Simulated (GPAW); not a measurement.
## PtSe2 (1T monolayer): sheet polarisability

What do local fields do to the response of PtSe2 (1T monolayer)?

Program: GPAW 26.7.0. Level of theory: LDA and many-body steps on it, plane waves. Results are calculated unless marked as measured.

## (1) The starting structure

The cell holds 3 atoms: 1 Pt and 2 Se. Cell: a = 3.669 Å, b = 3.669 Å, c = 14.100 Å, α = 90.0°, β = 90.0°, γ = 120.0°. Vacuum lies along c.

Coordinates:

```xyz
3
Lattice="3.6686 0.0000 0.0000 -1.8343 3.1771 0.0000 0.0000 0.0000 14.1000" Properties=species:S:1:pos:R:3
Pt    0.0000    0.0000    7.0500
Se    0.0000    2.1181    8.3416
Se    1.8343    1.0590    5.7584
```

The structure was relaxed with LDA. The runs that relaxed it are not among those shown. Spin-orbit coupling is left out unless a step names it.

## (2) Empty states on the mesh, 15×15×1 mesh, 82 bands

This step: GPAW 26.7.0; DFT, LDA, plane waves, PAW.

The sums over transitions need many empty states on a uniform mesh; this step solves for them.

Input file run.py:

```python
import json
import numpy as np
from gpaw.mpi import world
from gpaw import GPAW

calc = GPAW('gs.gpw').fixed_density(kpts={'size': (15, 15, 1), 'gamma': True},
    nbands=95,
    convergence={'bands': 82},
    txt='nscf.txt')
calc.write('full.gpw', mode='all')
res = {}
kpts = calc.get_ibz_k_points()
res['kpts'] = kpts
res['eigenvalues'] = [calc.get_eigenvalues(kpt=k) for k in range(len(kpts))]
res['n_electrons'] = calc.get_number_of_electrons()

if world.rank == 0:
    with open('result.json', 'w') as f:
        json.dump(res, f, default=lambda x: x.tolist())
```

The run is started by

```bash
$ mpirun -n 16 gpaw python run.py
```

Numbers of over 12 decimals in the logs are rounded to 6 here.

The log of the run:

```text
Diagonalizing LCAO Hamiltonian
Converting LCAO to pw mode
convergence criteria:
- Maximum integral of absolute [eigenst]ate change: 4e-08 eV^2 / valence electron
maximum number of iterations: 100

SCF iterations
|iter     |     time |      energy | eigst |  dens |
|iter:   1|  |             | +3.77 |       |
|iter:   2|  |             | +2.48 |       |
|iter:   3|  |             | +1.40 |       |
[...]
|iter:  11|  |             | -6.69 |       |
|iter:  12|  |             | -7.20 |       |
|iter:  13|  |             | -7.74c|       |
SCF steps: 13
  __  _  _
 | _ |_)|_||  |
 |__||  | ||/\| - 26.7.0

Input parameters:
  mode=PW(ecut=450.000000),
  convergence={'bands': 82},
  gpts=array([18, 18, 70]),
  kpts=MonkhorstPack(size=(15, 15, 1), gamma=True),
  maxiter=100,
  nbands=95,
  occupations=Occupations(name='fermi-dirac', width=0.001, fixmagmom=False),
  parallel={},
  xc=XC(name='LDA')
# Writing to full.gpw (mode='all')
  [... matrices ...]

timing:  # [seconds]
  Total: 0.098  # ━━━━━━━━━━━━━━━━━━━━━━━━━━━━━━━━━━━━━━━━━━━━━━━━━━━━━━━━━━━
```

Run time: 18 s. Hardware: 16 MPI ranks of Arm Neoverse V2, shared host; peak memory 3.1 GiB.

This step gave:

| Property | Result |
| --- | --- |
| gap | 1.411 eV |
| k of the valence top | 0.0667, 0, 0 |
| k of the conduction bottom | 0.2, 0, 0 |
| least direct gap | 1.580 eV |
| k points computed | 27 |
| lowest point of the top converged band, above the valence top | 31.49 eV |

On this mesh the gap is 1.411 eV.

## (3) RPA response

The response function is computed on a frequency grid, with local fields up to the given cutoff.

This step: linear response, RPA, on LDA, plane waves, PAW.

Input file run.py:

```python
import json
import numpy as np
from gpaw.mpi import world
from gpaw.response.df import DielectricFunction

df = DielectricFunction('full.gpw',
    ecut=50,
    nbands=82,
    eta=0.2,
    frequencies={'type': 'nonlinear', 'domega0': 0.05, 'omega2': 10.0},
    intraband=False,
    truncation='2D',
    txt='df.txt')
res = {'optical': {}, 'eels': []}
for d in 'x':
    y0, y = df.get_polarizability(direction=d, xc='RPA', filename=None)
    res['optical'][d] = [y0.real, y0.imag, y.real, y.imag]
res['w'] = df.get_frequencies()
for q_c in [[0.0666666667, 0, 0], [0.2, 0, 0], [0.4666666667, 0, 0], [0.8, 0, 0], [1.2, 0, 0]]:
    res['eels'].append(df.get_eels_spectrum(q_c=q_c, xc='RPA', filename=None))

if world.rank == 0:
    with open('result.json', 'w') as f:
        json.dump(res, f, default=lambda x: x.tolist())
```

The run is started by

```bash
$ mpirun -n 16 gpaw python run.py
```

The log of the run:

```text
Using integrator: PointIntegrator
NonLinearFrequencyDescriptor(from 0.000 to 87.042 eV, 379 points)
Nonperiodic BCs:  [False False  True]
Using integrator: PointIntegrator
NonLinearFrequencyDescriptor(from 0.000 to 87.042 eV, 379 points)
Nonperiodic BCs:  [False False  True]

Calculating chi0 body with:
    Ground state adapter containing:
    Number of spins: 1
    Number of kpoints: 225
    Number of irreducible kpoints: 27
    Number of completely occupied states: 14
    Number of partially occupied states: 14
    Occupied states memory: 4.844970703125 M / cpu

    Linear response parametrization:
    q_c: [0.0, 0.0, 0.0]
    Number of frequency points: 379
    Planewave cutoff: 50.0
    Number of bands: 82
    Number of planewaves: 125
    Broadening (eta): 0.2
    comm.size: 16
    kncomm.size: 16
    blockcomm.size: 1

    Memory estimate of potentially large arrays:
        chi0_wGG: 90.360641 M / cpu
Integrating chi0 body.

Symmetries of q_c:
    Direct symmetries (Uq -> q): 12
    Indirect symmetries (TUq -> q): 0
In total 12 allowed symmetries.

  [... matrices ...]
27 groups of equivalent kpoints. 88.0% reduction.

Integral kind: spectral function

Calculating chi0 optical extensions with:
    Ground state adapter containing:
    Number of spins: 1
    Number of kpoints: 225
    Number of irreducible kpoints: 27
    Number of completely occupied states: 14
    Number of partially occupied states: 14
    Occupied states memory: 4.844970703125 M / cpu

    Linear response parametrization:
    Number of frequency points: 379
    Planewave cutoff: 50.0
    Number of bands: 82
    Number of planewaves: 125
    Broadening (eta): 0.2
Integrating chi0 head and wings.

Symmetries of q_c:
    Direct symmetries (Uq -> q): 12
    Indirect symmetries (TUq -> q): 0
In total 12 allowed symmetries.

  [... matrices ...]
27 groups of equivalent kpoints. 88.0% reduction.

Integral kind: spectral function wings

Calculating chi0 body with:
    Ground state adapter containing:
    Number of spins: 1
    Number of kpoints: 225
    Number of irreducible kpoints: 27
    Number of completely occupied states: 14
    Number of partially occupied states: 14
    Occupied states memory: 4.844970703125 M / cpu

    Linear response parametrization:
    q_c: [0.0666666667, 0.0, 0.0]
    Number of frequency points: 379
    Planewave cutoff: 50.0
    Number of bands: 82
    Number of planewaves: 125
    Broadening (eta): 0.2
    comm.size: 16
    kncomm.size: 16
    blockcomm.size: 1

    Memory estimate of potentially large arrays:
        chi0_wGG: 90.360641 M / cpu
Integrating chi0 body.

Symmetries of q_c:
    Direct symmetries (Uq -> q): 2
    Indirect symmetries (TUq -> q): 0
In total 2 allowed symmetries.

  [... matrices ...]
120 groups of equivalent kpoints. 46.666667% reduction.

Integral kind: spectral function

[... 4 further calls ...]
```

It took 29 s on 16 MPI ranks; peak memory 7.9 GiB.

Numbers from this step:

| Quantity | Value |
| --- | --- |
| static polarisability of the sheet (Å) | 7.186 |
| the same without local fields | 8.092 |

The static value is 7.19.

The Im polarisability of the sheet has structure finer than the step of the table below, so its rows give means over 1 eV, whole bins alone (the curve runs from 0 to 39.8 eV). Peaks (eV: height): xx, no local fields 2.0: 12.3, 6.4: 4.31; xx, local fields 2.0: 10.6, 6.6: 4.15.

RPA, broadening 0.2 eV. Table of Im polarisability of the sheet by photon energy; means over each step:

```csv
photon energy (eV),"xx, no local fields (Å)","xx, local fields (Å)"
1,2.02,1.70
2,9.82,8.39
3,6.36,5.64
4,3.69,3.66
5,2.33,2.34
6,3.43,3.19
7,3.22,3.37
8,1.63,1.63
9,1.14,1.01
10,1.28,1.05
11,1.36,1.06
12,1.40,1.11
13,1.13,0.993
14,0.829,0.698
15,0.657,0.561
16,0.456,0.522
17,0.348,0.439
18,0.291,0.336
19,0.236,0.269
20,0.197,0.223
21,0.164,0.193
22,0.141,0.168
23,0.132,0.158
24,0.122,0.155
25,0.109,0.145
26,0.0935,0.127
27,0.0793,0.106
28,0.0754,0.0961
29,0.0679,0.0956
30,0.0589,0.0869
31,0.0549,0.0800
32,0.0490,0.0731
33,0.0432,0.0663
34,0.0360,0.0577
35,0.0284,0.0486
36,0.0214,0.0420
37,0.0145,0.0328
38,0.00804,0.0232
39,0.00415,0.00955
```

## (4) RPA response, local-field cutoff (15×15×1 mesh, 82 bands, screening to 5 eV, broadening 0.2 eV)

run.py: that of step 3 with these lines changed.

```diff
@@ -6,3 +6,3 @@
 df = DielectricFunction('full.gpw',
-    ecut=50,
+    ecut=5,
     nbands=82,
@@ -18,3 +18,3 @@
 res['w'] = df.get_frequencies()
-for q_c in [[0.0666666667, 0, 0], [0.2, 0, 0], [0.4666666667, 0, 0], [0.8, 0, 0], [1.2, 0, 0]]:
+for q_c in [[0.4666666667, 0, 0]]:
     res['eels'].append(df.get_eels_spectrum(q_c=q_c, xc='RPA', filename=None))
```

The run is started by

```bash
$ mpirun -n 16 gpaw python run.py
```

The log of the run:

```text
Using integrator: PointIntegrator
NonLinearFrequencyDescriptor(from 0.000 to 87.042 eV, 379 points)
Nonperiodic BCs:  [False False  True]
Using integrator: PointIntegrator
NonLinearFrequencyDescriptor(from 0.000 to 87.042 eV, 379 points)
Nonperiodic BCs:  [False False  True]

Calculating chi0 body with:
    Ground state adapter containing:
    Number of spins: 1
    Number of kpoints: 225
    Number of irreducible kpoints: 27
    Number of completely occupied states: 14
    Number of partially occupied states: 14
    Occupied states memory: 4.844970703125 M / cpu

    Linear response parametrization:
    q_c: [0.0, 0.0, 0.0]
    Number of frequency points: 379
    Planewave cutoff: 5.0
    Number of bands: 82
    Number of planewaves: 5
    Broadening (eta): 0.2
    comm.size: 16
    kncomm.size: 16
    blockcomm.size: 1

    Memory estimate of potentially large arrays:
        chi0_wGG: 0.144577 M / cpu
Integrating chi0 body.

Symmetries of q_c:
    Direct symmetries (Uq -> q): 12
    Indirect symmetries (TUq -> q): 0
In total 12 allowed symmetries.

  [... matrices ...]
27 groups of equivalent kpoints. 88.0% reduction.

Integral kind: spectral function

Calculating chi0 optical extensions with:
    Ground state adapter containing:
    Number of spins: 1
    Number of kpoints: 225
    Number of irreducible kpoints: 27
    Number of completely occupied states: 14
    Number of partially occupied states: 14
    Occupied states memory: 4.844970703125 M / cpu

    Linear response parametrization:
    Number of frequency points: 379
    Planewave cutoff: 5.0
    Number of bands: 82
    Number of planewaves: 5
    Broadening (eta): 0.2
Integrating chi0 head and wings.

Symmetries of q_c:
    Direct symmetries (Uq -> q): 12
    Indirect symmetries (TUq -> q): 0
In total 12 allowed symmetries.

  [... matrices ...]
27 groups of equivalent kpoints. 88.0% reduction.

Integral kind: spectral function wings

Calculating chi0 body with:
    Ground state adapter containing:
    Number of spins: 1
    Number of kpoints: 225
    Number of irreducible kpoints: 27
    Number of completely occupied states: 14
    Number of partially occupied states: 14
    Occupied states memory: 4.844970703125 M / cpu

    Linear response parametrization:
    q_c: [0.4666666667, 0.0, 0.0]
    Number of frequency points: 379
    Planewave cutoff: 5.0
    Number of bands: 82
    Number of planewaves: 6
    Broadening (eta): 0.2
    comm.size: 16
    kncomm.size: 16
    blockcomm.size: 1

    Memory estimate of potentially large arrays:
        chi0_wGG: 0.208191 M / cpu
Integrating chi0 body.

Symmetries of q_c:
    Direct symmetries (Uq -> q): 2
    Indirect symmetries (TUq -> q): 0
In total 2 allowed symmetries.

  [... matrices ...]
120 groups of equivalent kpoints. 46.666667% reduction.

Integral kind: spectral function
```

It took 8.5 s on 16 MPI ranks; peak memory 4.6 GiB; 2 min of CPU time.

This step gave:

```
static polarisability of the sheet (Å) : 8.092
the same without local fields          : 8.092
```

The static value is 8.09.

## (5) RPA response, fewer bands (15×15×1 mesh, 16 bands, screening to 50 eV, broadening 0.2 eV)

run.py: that of step 4 with these lines changed.

```diff
@@ -6,4 +6,4 @@
 df = DielectricFunction('full.gpw',
-    ecut=5,
-    nbands=82,
+    ecut=50,
+    nbands=16,
     eta=0.2,
@@ -18,3 +18,3 @@
 res['w'] = df.get_frequencies()
-for q_c in [[0.4666666667, 0, 0]]:
+for q_c in []:
     res['eels'].append(df.get_eels_spectrum(q_c=q_c, xc='RPA', filename=None))
```

The run is started by

```bash
$ mpirun -n 16 gpaw python run.py
```

The log of the run:

```text
Using integrator: PointIntegrator
NonLinearFrequencyDescriptor(from 0.000 to 56.337 eV, 339 points)
Nonperiodic BCs:  [False False  True]
Using integrator: PointIntegrator
NonLinearFrequencyDescriptor(from 0.000 to 56.337 eV, 339 points)
Nonperiodic BCs:  [False False  True]

Calculating chi0 body with:
    Ground state adapter containing:
    Number of spins: 1
    Number of kpoints: 225
    Number of irreducible kpoints: 27
    Number of completely occupied states: 14
    Number of partially occupied states: 14
    Occupied states memory: 4.844970703125 M / cpu

    Linear response parametrization:
    q_c: [0.0, 0.0, 0.0]
    Number of frequency points: 339
    Planewave cutoff: 50.0
    Number of bands: 16
    Number of planewaves: 125
    Broadening (eta): 0.2
    comm.size: 16
    kncomm.size: 16
    blockcomm.size: 1

    Memory estimate of potentially large arrays:
        chi0_wGG: 80.823898 M / cpu
Integrating chi0 body.

Symmetries of q_c:
    Direct symmetries (Uq -> q): 12
    Indirect symmetries (TUq -> q): 0
In total 12 allowed symmetries.

  [... matrices ...]
27 groups of equivalent kpoints. 88.0% reduction.

Integral kind: spectral function

Calculating chi0 optical extensions with:
    Ground state adapter containing:
    Number of spins: 1
    Number of kpoints: 225
    Number of irreducible kpoints: 27
    Number of completely occupied states: 14
    Number of partially occupied states: 14
    Occupied states memory: 4.844970703125 M / cpu

    Linear response parametrization:
    Number of frequency points: 339
    Planewave cutoff: 50.0
    Number of bands: 16
    Number of planewaves: 125
    Broadening (eta): 0.2
Integrating chi0 head and wings.

Symmetries of q_c:
    Direct symmetries (Uq -> q): 12
    Indirect symmetries (TUq -> q): 0
In total 12 allowed symmetries.

  [... matrices ...]
27 groups of equivalent kpoints. 88.0% reduction.

Integral kind: spectral function wings
```

The job ended after 4.7 s (16 MPI ranks; peak memory 5.7 GiB; 65 s of CPU time).

This step gave:

```
static polarisability of the sheet (Å) : 6.192
the same without local fields          : 6.863
```

## (6) RPA response, scissors (15×15×1 mesh, 82 bands, screening to 50 eV, broadening 0.2 eV)

run.py: that of step 5 with these lines changed.

```diff
@@ -7,3 +7,3 @@
     ecut=50,
-    nbands=16,
+    nbands=82,
     eta=0.2,
@@ -12,2 +12,3 @@
     truncation='2D',
+    eshift=1.0,
     txt='df.txt')
```

The run is started by

```bash
$ mpirun -n 16 gpaw python run.py
```

The log of the run:

```text
Using integrator: PointIntegrator
NonLinearFrequencyDescriptor(from 0.000 to 87.042 eV, 379 points)
Nonperiodic BCs:  [False False  True]
Using integrator: PointIntegrator
NonLinearFrequencyDescriptor(from 0.000 to 87.042 eV, 379 points)
Nonperiodic BCs:  [False False  True]

Calculating chi0 body with:
    Ground state adapter containing:
    Number of spins: 1
    Number of kpoints: 225
    Number of irreducible kpoints: 27
    Number of completely occupied states: 14
    Number of partially occupied states: 14
    Occupied states memory: 4.844970703125 M / cpu

[...]
Number of spins: 1
    Number of kpoints: 225
    Number of irreducible kpoints: 27
    Number of completely occupied states: 14
    Number of partially occupied states: 14
    Occupied states memory: 4.844970703125 M / cpu

    Linear response parametrization:
    Number of frequency points: 379
    Planewave cutoff: 50.0
    Number of bands: 82
    Number of planewaves: 125
    Broadening (eta): 0.2
Integrating chi0 head and wings.

Symmetries of q_c:
    Direct symmetries (Uq -> q): 12
    Indirect symmetries (TUq -> q): 0
In total 12 allowed symmetries.

  [... matrices ...]
27 groups of equivalent kpoints. 88.0% reduction.

Integral kind: spectral function wings
```

Run time: 6.3 s. Hardware: 16 MPI ranks; peak memory 7.3 GiB; 92 s of CPU time.

This step gave:

```yaml
static_polarisability_of_the_sheet_a: 5.319
the_same_without_local_fields: 5.883
```

The static value is 5.32.

## (7) RPA response, no empty band (15×15×1 mesh, 14 bands, screening to 30 eV, broadening 0.2 eV)

run.py: that of step 6 with these lines changed.

```diff
@@ -6,4 +6,4 @@
 df = DielectricFunction('full.gpw',
-    ecut=50,
-    nbands=82,
+    ecut=30,
+    nbands=14,
     eta=0.2,
@@ -12,3 +12,2 @@
     truncation='2D',
-    eshift=1.0,
     txt='df.txt')
```

The run is started by

```bash
$ mpirun -n 16 gpaw python run.py
```

The log of the run:

```text
Using integrator: PointIntegrator
NonLinearFrequencyDescriptor(from 0.000 to 53.136 eV, 333 points)
Nonperiodic BCs:  [False False  True]
Using integrator: PointIntegrator
NonLinearFrequencyDescriptor(from 0.000 to 53.136 eV, 333 points)
Nonperiodic BCs:  [False False  True]

Calculating chi0 body with:
    Ground state adapter containing:
    Number of spins: 1
    Number of kpoints: 225
    Number of irreducible kpoints: 27
    Number of completely occupied states: 14
    Number of partially occupied states: 14
    Occupied states memory: 4.844970703125 M / cpu

[...]
Number of spins: 1
    Number of kpoints: 225
    Number of irreducible kpoints: 27
    Number of completely occupied states: 14
    Number of partially occupied states: 14
    Occupied states memory: 4.844970703125 M / cpu

    Linear response parametrization:
    Number of frequency points: 333
    Planewave cutoff: 30.0
    Number of bands: 14
    Number of planewaves: 67
    Broadening (eta): 0.2
Integrating chi0 head and wings.

Symmetries of q_c:
    Direct symmetries (Uq -> q): 12
    Indirect symmetries (TUq -> q): 0
In total 12 allowed symmetries.

  [... matrices ...]
27 groups of equivalent kpoints. 88.0% reduction.

Integral kind: spectral function wings
```

It took 3.3 s on 16 MPI ranks; peak memory 2.7 GiB.

This step gave:

```yaml
static_polarisability_of_the_sheet_a: 0
the_same_without_local_fields: 0
```

The run ended normally, though the input holds a fault or crude settings.

The fault put into this input: no empty band.

## (8) The runs together

Times are wall times on 16 MPI ranks of Arm Neoverse V2, shared host, good to a factor of about two.

The polarisability of a sheet is α = (ε − 1) L / 4π, with L the height of the cell, and does not depend on L.

```csv
run,static polarisability (Å),without local fields,time
RPA response,7.19,8.09,29 s
"RPA response, local-field cutoff (15×15×1 mesh, 82 bands, screening to 5 eV, broadening 0.2 eV)",8.09,8.09,8.5 s
"RPA response, fewer bands (15×15×1 mesh, 16 bands, screening to 50 eV, broadening 0.2 eV)",6.19,6.86,4.7 s
"RPA response, scissors (15×15×1 mesh, 82 bands, screening to 50 eV, broadening 0.2 eV)",5.32,5.88,6.3 s
```

## (9) Outcome

```yaml
rpa_response: static polarisability (Å) 7.19
rpa_response_local_field_cutoff_15x15x1_mesh_82_bands_screening_to_5_ev_broadening_0p2_ev: static polarisability (Å) 8.09
rpa_response_fewer_bands_15x15x1_mesh_16_bands_screening_to_50_ev_broadening_0p2_ev: static polarisability (Å) 6.19
rpa_response_scissors_15x15x1_mesh_82_bands_screening_to_50_ev_broadening_0p2_ev: static polarisability (Å) 5.32
```

In words: In the optical limit the electronic static polarisability (Å) is 7.19, against 8.09 without local fields. RPA response, local-field cutoff (15×15×1 mesh, 82 bands, screening to 5 eV, broadening 0.2 eV): static polarisability (Å) = 8.09. RPA response, fewer bands (15×15×1 mesh, 16 bands, screening to 50 eV, broadening 0.2 eV): static polarisability (Å) = 6.19. RPA response, scissors (15×15×1 mesh, 82 bands, screening to 50 eV, broadening 0.2 eV): static polarisability (Å) = 5.32. ε(0) converges slowly with a Γ-centred mesh, and this one is not shown settled. Unless a shift is named, the levels are those of the density functional, and only a kernel with a long-range part can bind an exciton.

[Paths, hosts, dates, memory and timing lines, banners, echoed tables and standing remarks are left out of the program output.]

[Logs are printed without paths, hosts, clocks, repeated set-up lines and the standing remarks that a program may print on its own settings, such as how far it seeks lower states.]

[Runs of the session that timed out or met a known fault of the program may be left out.]

[Hosts, paths, dates, database ids (printed as entryN), source tags and the programs' standing remarks are cut or masked in the printed files.]
